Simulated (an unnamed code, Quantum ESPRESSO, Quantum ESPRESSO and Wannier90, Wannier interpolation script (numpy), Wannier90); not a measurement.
# Spin Hall response of 1T WSeTe monolayer

How well does 1T WSeTe monolayer turn a charge current into a spin current?

Calculated with Quantum ESPRESSO and Wannier90; PBE, plane waves, spinors with spin–orbit coupling; Wannier interpolation.

Most raw output is cut from this account.

**1. Starting point**

The cell holds 3 atoms: 1 W, 1 Se and 1 Te. Cell: a = 3.993 Å, b = 3.993 Å, c = 16.350 Å, α = 90.0°, β = 90.0°, γ = 120.0°. own sheet built from covalent radii, 13 A of vacuum; start for a relaxation. Vacuum lies along c.

 

**2. Coarse relaxation**

The built sheet is only a guess, so atoms and in-plane cell are relaxed first, cheaply: no spin–orbit coupling and a coarse mesh. The height of the cell is held.

Contents of input.yaml:

```yaml
crystal:
  lattice:
    - [3.99252, 0.0, 0.0]
    - [-1.99626, 3.457624, 0.0]
    - [0.0, 0.0, 16.35]
  atoms:
    - { symbol: W, position: [0.0, 0.0, 0.50612414] }
    - { symbol: Se, position: [0.33333333, 0.66666667, 0.59936531] }
    - { symbol: Te, position: [0.66666667, 0.33333333, 0.39451055] }
kpoints:
  mp_grid: { grid: [5, 5, 1] }
scf:
  occupations: { method: fermi_dirac, width: 0.05 }
  max_iter: 100
  lower_state_search: "off"
hamiltonian:
  xc: pbe
  pseudopotentials: { kind: paw, paw: { folder: soft_1 } }
relax:
  adjacent_minimum: "off"
  f_tol: 0.05
  max_steps: 40
  cell: { fix: [c, alpha, beta] }
```

The run is started by

```
dft run input.yaml --threads 4 --pin off --max-ram 10240MiB --backend cpu --events-out ev --progress --plain --runs-dir out
```

Elapsed: 8.6 s, on 4 threads of Intel Xeon Platinum 8375C at 2.90GHz (Ice Lake), shared host; peak memory 0.6 GiB.

Relaxation path:

```csv
step,energy less that of the first step (eV),largest force component (eV/Å),pressure (GPa),volume (Å³)
1,0.0000,1.7431,-5.48,225.71
2,-0.6761,0.4991,-1.48,212.10
3,-1.0586,0.5578,-0.82,191.36
4,-1.3321,0.1615,-0.89,171.72
5,-1.3354,0.0613,1.00,157.23
6,-1.3622,0.0404,-0.05,164.98
7,-1.3629,0.0199,-0.04,163.99
8*,-1.3605,0.0189,-0.05,163.99
```

Relaxation steps marked * repeat the geometry before them on a plane-wave basis chosen anew for their cell, so energy and pressure can jump there.

The run keeps the 6 symmetry operations that it works with, so distortions that break them were not tested.

```csv
cell as run,before,after,change
a (Å),3.993,3.403,-14.8 %
b (Å),3.993,3.403,-14.8 %
```

The atoms that moved most (Å, along periodic axes as changes of fractional coordinates times the final cell, across vacuum about the mean position):

```csv
atom,dx,dy,dz,length
Te3,0.000,0.000,-0.121,0.121
Se2,0.000,0.000,0.108,0.108
W1,0.000,0.000,0.014,0.014
```

The relaxed structure:

```
W Se Te
1.0
     3.40318    0.00000    0.00000
    -1.70159    2.94724    0.00000
     0.00000    0.00000   16.35000
W Se Te
1 1 1
Direct
  0.00000 0.00000 0.50696
  0.33333 0.66667 0.60595
  0.66667 0.33333 0.38709
```

**3. Relaxation**

A finer mesh and a tighter force limit finish the relaxation; a new start also renews the basis for the changed cell.

input.yaml, the sections that differ from step 2:

```yaml
crystal:
  lattice:
    - [3.4031840358, 0.0, 0.0]
    - [-1.7015920179, 2.9472438287, 0.0]
    - [0.0, 0.0, 16.35]
  atoms:
    - { symbol: W, position: [0.0, 0.0, 0.5069600722] }
    - { symbol: Se, position: [0.3333333333, 0.6666666667, 0.6059472356] }
    - { symbol: Te, position: [0.6666666667, 0.3333333333, 0.3870926922] }
kpoints:
  mp_grid: { grid: [8, 8, 1] }
relax:
  adjacent_minimum: "off"
  f_tol: 0.01
  max_steps: 60
  cell: { fix: [c, alpha, beta] }
# scf, hamiltonian: as in step 2
```

Elapsed: 3.9 s, on 4 threads; peak memory 0.54 GiB.

Relaxation path:

```csv
step,energy less that of the first step (eV),largest force component (eV/Å),pressure (GPa),volume (Å³)
1,0.0000,0.1650,0.03,163.99
2,-0.0007,0.1361,-0.04,162.85
3,-0.0013,0.0034,-0.01,163.17
4*,-0.0012,0.0034,-0.01,163.17
```

Relaxation steps marked * repeat the geometry before them on a plane-wave basis chosen anew for their cell, so energy and pressure can jump there.

The run keeps the 6 symmetry operations that it works with, so distortions that break them were not tested.

```csv
cell as run,before,after,change
a (Å),3.403,3.395,-0.2 %
b (Å),3.403,3.395,-0.2 %
```

The atoms that moved most (Å, along periodic axes as changes of fractional coordinates times the final cell, across vacuum about the mean position):

```csv
atom,dx,dy,dz,length
Se2,0.000,0.000,0.011,0.011
Te3,0.000,0.000,-0.006,0.006
W1,0.000,0.000,-0.005,0.005
```

The relaxed structure:

```xyz
3
Lattice="3.3947 0.0000 0.0000 -1.6973 2.9399 0.0000 0.0000 0.0000 16.3500" Properties=species:S:1:pos:R:3
W     0.0000    0.0000    8.2835
Se    0.0000    1.9599    9.9181
Te    1.6973    0.9800    6.3234
```

The relaxations use PAW potentials, the runs below norm-conserving ones.

**4. SCF on spinors**

Without spin–orbit coupling the spin Hall conductivity of a non-magnetic crystal vanishes, so the run uses two-component states. It also sets the energy scale for the windows of the Wannier step.

Contents of scf.in:

```
&control
  calculation = 'scf', prefix = 'w', outdir = './tmp', pseudo_dir = './pseudo'
/
&system
  ibrav = 0, nat = 3, ntyp = 3
  ecutwfc = 73
  occupations = 'smearing', smearing = 'fd', degauss = 0.003675
  nbnd = 59
  noncolin = .true., lspinorb = .true.
/
&electrons
  conv_thr = 1e-09, mixing_beta = 0.4, mixing_mode = 'plain', electron_maxstep = 100
/
CELL_PARAMETERS angstrom
 3.39469761 0.00000000 -0.00000000
 -1.69734880 2.93989437 -0.00000000
 -0.00000000 -0.00000000 16.35000000
ATOMIC_SPECIES
 W 1.0 W.upf
 Se 1.0 Se.upf
 Te 1.0 Te.upf
ATOMIC_POSITIONS crystal
 W -0.00000000 0.00000000 0.50663511
 Se 0.33333333 0.66666667 0.60661385
 Te 0.66666667 0.33333333 0.38675103
K_POINTS automatic
 7 7 1 0 0 0
```

The run is started by

```
OMP_NUM_THREADS=1 mpirun -n 4 pw.x -nk 4 -in scf.in > scf.out
```

Numbers from this step:

```
Fermi energy : 3.358 eV
```

The run, held to time reversal, converged; its Fermi energy lies at 3.36 eV on this program's zero.

**5. Reference path**

A path that lies mostly off the mesh serves as the test of the interpolation.

Contents of bands.in:

```
&control
  calculation = 'bands', prefix = 'w', outdir = './tmp', pseudo_dir = './pseudo', verbosity = 'low'
/
&system
  ibrav = 0, nat = 3, ntyp = 3
  ecutwfc = 73
  occupations = 'smearing', smearing = 'fd', degauss = 0.003675
  nbnd = 59
  noncolin = .true., lspinorb = .true.
/
&electrons
  conv_thr = 1e-09, mixing_beta = 0.4, mixing_mode = 'plain', electron_maxstep = 100, diago_full_acc = .true.
/
CELL_PARAMETERS angstrom
 3.39469761 0.00000000 -0.00000000
 -1.69734880 2.93989437 -0.00000000
 -0.00000000 -0.00000000 16.35000000
ATOMIC_SPECIES
 W 1.0 W.upf
 Se 1.0 Se.upf
 Te 1.0 Te.upf
ATOMIC_POSITIONS crystal
 W -0.00000000 0.00000000 0.50663511
 Se 0.33333333 0.66666667 0.60661385
 Te 0.66666667 0.33333333 0.38675103
K_POINTS crystal_b
4
 0.00000000 0.00000000 0.00000000 10
 0.50000000 0.00000000 -0.00000000 10
 0.33333333 0.33333333 -0.00000000 10
 0.00000000 0.00000000 0.00000000 10
```

The run is started by

```
OMP_NUM_THREADS=1 mpirun -n 4 pw.x -nk 4 -in bands.in > bands.out
```

**6. States on the Wannier mesh**

This interface needs every point of a uniform mesh, without symmetry, and many empty states for the outer window.

Contents of nscf.in:

```
&control
  calculation = 'nscf', prefix = 'w', outdir = './tmp', pseudo_dir = './pseudo', verbosity = 'low'
/
&system
  ibrav = 0, nat = 3, ntyp = 3
  ecutwfc = 73
  occupations = 'smearing', smearing = 'fd', degauss = 0.003675
  nbnd = 122
  noncolin = .true., lspinorb = .true.
  nosym = .true., noinv = .true.
/
&electrons
  conv_thr = 1e-09, mixing_beta = 0.4, mixing_mode = 'plain', electron_maxstep = 100, diago_full_acc = .true.
/
CELL_PARAMETERS angstrom
 3.39469761 0.00000000 -0.00000000
 -1.69734880 2.93989437 -0.00000000
 -0.00000000 -0.00000000 16.35000000
ATOMIC_SPECIES
 W 1.0 W.upf
 Se 1.0 Se.upf
 Te 1.0 Te.upf
ATOMIC_POSITIONS crystal
 W -0.00000000 0.00000000 0.50663511
 Se 0.33333333 0.66666667 0.60661385
 Te 0.66666667 0.33333333 0.38675103
K_POINTS crystal
25
 0.0000000000 0.0000000000 0.0000000000 0.04000000
 0.0000000000 0.2000000000 0.0000000000 0.04000000
 0.0000000000 0.4000000000 0.0000000000 0.04000000
 ... (the rest of the uniform mesh)
```

The run is started by

```
OMP_NUM_THREADS=1 mpirun -n 4 pw.x -nk 4 -in nscf.in > nscf.out
```

**7. Overlaps, projections and spin matrices**

Overlaps between neighbouring points give spreads and the position operator; the spin matrices serve the spin current.

Contents of pw2wan.in:

```
&inputpp
  outdir = './tmp', prefix = 'w', seedname = 'w'
  write_mmn = .true., write_amn = .true., write_spn = .true., spn_formatted = .true.
/
```

The run is started by

```
OMP_NUM_THREADS=1 mpirun -n 4 pw2wannier90.x -in pw2wan.in > pw2wannier90.out
```

**8. Wannier90**

The subspace is chosen for smoothness across the zone with the frozen states kept; with no localisation steps the functions are the projections of the trial orbitals on that subspace.

Contents of w.win:

```
num_wann = 28
num_bands = 94
exclude_bands = 1-28
dis_win_max = 23.21
dis_froz_max = 6.5
dis_num_iter = 100
dis_conv_tol = 1e-7
dis_mix_ratio = 0.8
num_iter = 0
conv_tol = 1e-6
conv_window = 4
num_print_cycles = 50
guiding_centres = true
spinors = true
spn_formatted = true
write_u_matrices = true
begin projections
f=-0.000000,0.000000,0.506635:s;d
f=0.333333,0.666667,0.606614:s;p
f=0.666667,0.333333,0.386751:s;p
end projections
begin unit_cell_cart
ang
 3.39469761 0.00000000 -0.00000000
 -1.69734880 2.93989437 -0.00000000
 -0.00000000 -0.00000000 16.35000000
end unit_cell_cart
begin atoms_frac
W -0.00000000 0.00000000 0.50663511
Se 0.33333333 0.66666667 0.60661385
Te 0.66666667 0.33333333 0.38675103
end atoms_frac
mp_grid = 5 5 1
begin kpoints
 0.0000000000 0.0000000000 0.0000000000
 0.0000000000 0.2000000000 0.0000000000
 0.0000000000 0.4000000000 0.0000000000
 ... (the rest of the uniform mesh)
end kpoints
```

The run is started by

```
OMP_NUM_THREADS=1 mpirun -n 4 wannier90.x w > wannier90.out
```

Wannier90's subspace iteration was stopped at its cap, which is common practice; the check of the interpolation is the first test of the model.

Read from the output:

```yaml
gauge_invariant_spread: 41.92 Å²
diagonal_spread: 0.3781 Å²
off_diagonal_spread: 16.60 Å²
total_spread: 58.90 Å²
```

**9. Check of the interpolation**

Before any sum the model is held against the path.

Contents of w.win:

```
(the same file with)
geninterp = true
```

The run is started by

```
OMP_NUM_THREADS=1 postw90.x w > geninterp.out
```

Wannier model against the run's bands. The electronic bands at the labelled points (eV, zero at the Fermi level; # counts the bands kept):

```csv
point,#11,#12,#13,#14,#15,#16,#17,#18
Γ,-0.63,-0.63,-0.56,-0.56,0.58,0.58,1.15,1.15
halfway,-1.55,-1.47,-1.29,-1.25,0.37,0.47,1.19,1.25
M,-2.00,-2.00,-1.01,-1.01,1.07,1.07,1.36,1.36
halfway,-3.00,-2.95,-0.75,-0.72,0.83,1.01,1.22,1.45
K,-3.51,-3.46,-0.03,0.08,0.39,0.60,0.91,0.99
halfway,-2.24,-2.11,-0.91,-0.71,-0.05,0.30,1.17,1.34
Γ,-0.63,-0.63,-0.56,-0.56,0.58,0.58,1.15,1.15
```

The same for DFT:

```csv
point,#11,#12,#13,#14,#15,#16,#17,#18
Γ,-0.63,-0.63,-0.56,-0.56,0.58,0.58,1.15,1.15
M,-2.02,-2.02,-1.06,-1.06,1.19,1.19,1.53,1.53
K,-3.59,-3.53,-0.08,0.01,0.30,0.53,0.82,0.87
Γ,-0.63,-0.63,-0.56,-0.56,0.58,0.58,1.15,1.15
```

This step gave:

| Property | Result |
| --- | --- |
| miss along the path near the Fermi energy, r.m.s. | 0.0566 eV |
| miss along the path near the Fermi energy, largest | 0.2385 eV |

**10. Interpolation on dense meshes**

Now the model is summed over the zone. Several meshes show the convergence; the finer ones use the symmetry of the state to skip equivalent points.

A script takes Wannier90's subspace and gauge as they are, with no iterations of its own, and reads the exact spin matrices. Pairs of states closer than 0.02 eV are damped in the spin and orbital sums (the key broadening serves the optics alone). Meshes are rounded to multiples of the Wannier mesh, and the results are averaged over the point group, which imposes its zeros and equalities. The cell holds 16.4 Å along the normal, vacuum included. Logs give S/cm of that cell; tables and results give the sheet's conductance, and components with a current or field along the normal have no meaning.

Contents of berry.in:

```
seed = w
model = wannier90
reduce_mesh = true
fermi_energy = 3.36885
temperature = 100
threads = 4
meshes = 55 55 1  120 120 1  180 180 1
outer_window = -11.68 23.21
frozen_window = -11.68 6.5
broadening = 0.05
plane = -0.5 -0.5 -0.0  1 0 0  0 1 0
plane_points = 61
```

The run is started by

```
python berry.py berry.in
```

Wall time 5.2 s (4 threads); peak memory 0.19 GiB.

The model misses the run's bands near the Fermi energy by more than 50 meV r.m.s. or 400 meV, so its sums are not taken as properties.

This step gave:

```
least singular value of the projections            : 0.1515
miss along the path near the Fermi energy, r.m.s.  : 0.0566 eV
miss along the path near the Fermi energy, largest : 0.2385 eV
```

**11. Spin Hall conductivity by postw90**

postw90 gives one component by its own formula, as a check of size and sign.

Contents of w.win:

```
(the same file with)
berry = true
berry_task = shc
shc_method = qiao
berry_kmesh = 55 55 1
shc_alpha = 1
shc_beta = 2
shc_gamma = 3
kubo_adpt_smr = false
kubo_smr_fixed_en_width = 0.02
fermi_energy_min = 2.3688
fermi_energy_max = 4.3688
fermi_energy_step = 0.1
```

The run is started by

```
OMP_NUM_THREADS=1 mpirun -n 4 postw90.x w > shc.out
```

T = 0 K, mesh [55, 55, 1]. The spin Hall conductivity, z:xy by shift of the Fermi energy, zero at the Fermi energy typed for the model:

```csv
shift of the Fermi energy (eV),"spin Hall conductivity, z:xy ((hbar/e) e²/h)"
-1.000,-0.991
-0.900,0.148
-0.800,-0.011
-0.700,-0.195
-0.600,-0.3
-0.500,-0.499
-0.400,-0.585
-0.300,-0.749
-0.200,-1.20
-0.100,0.002
0.000,-0.675
0.100,-0.721
0.200,-0.425
0.300,0.252
0.400,0.384
0.500,-0.279
0.600,0.333
0.700,1.25
0.800,0.765
0.900,0.663
1.000,0.695
```

The scan is centred on the Fermi energy typed for the model. At zero temperature and on this coarse mesh it is a rough check.

**12. What came out**

| Property | Result |
| --- | --- |
| Hall conductivities | none obtained |

What this shows: No Hall value is taken from this chain: the model missed its limits, as told above.

[Logs and program files are shortened in this print: banners, set-up blocks, solver, clock and traceback lines can be left out without a mark of their own.]

[Logs are printed without paths, hosts, clocks, repeated set-up lines and the standing remarks that a program may print on its own settings, such as how far it seeks lower states.]

[Hosts, paths, dates, database ids (printed as entryN), source tags and the programs' standing remarks are cut or masked in the printed files.]

[Where a cell is said to come from a database of computed structures, the database is the Materials Project.]

[Lattice constants of own cells that a recipe calls measured were typed without a cited source.]

[This study's Quantum ESPRESSO runs used version 7.5.]
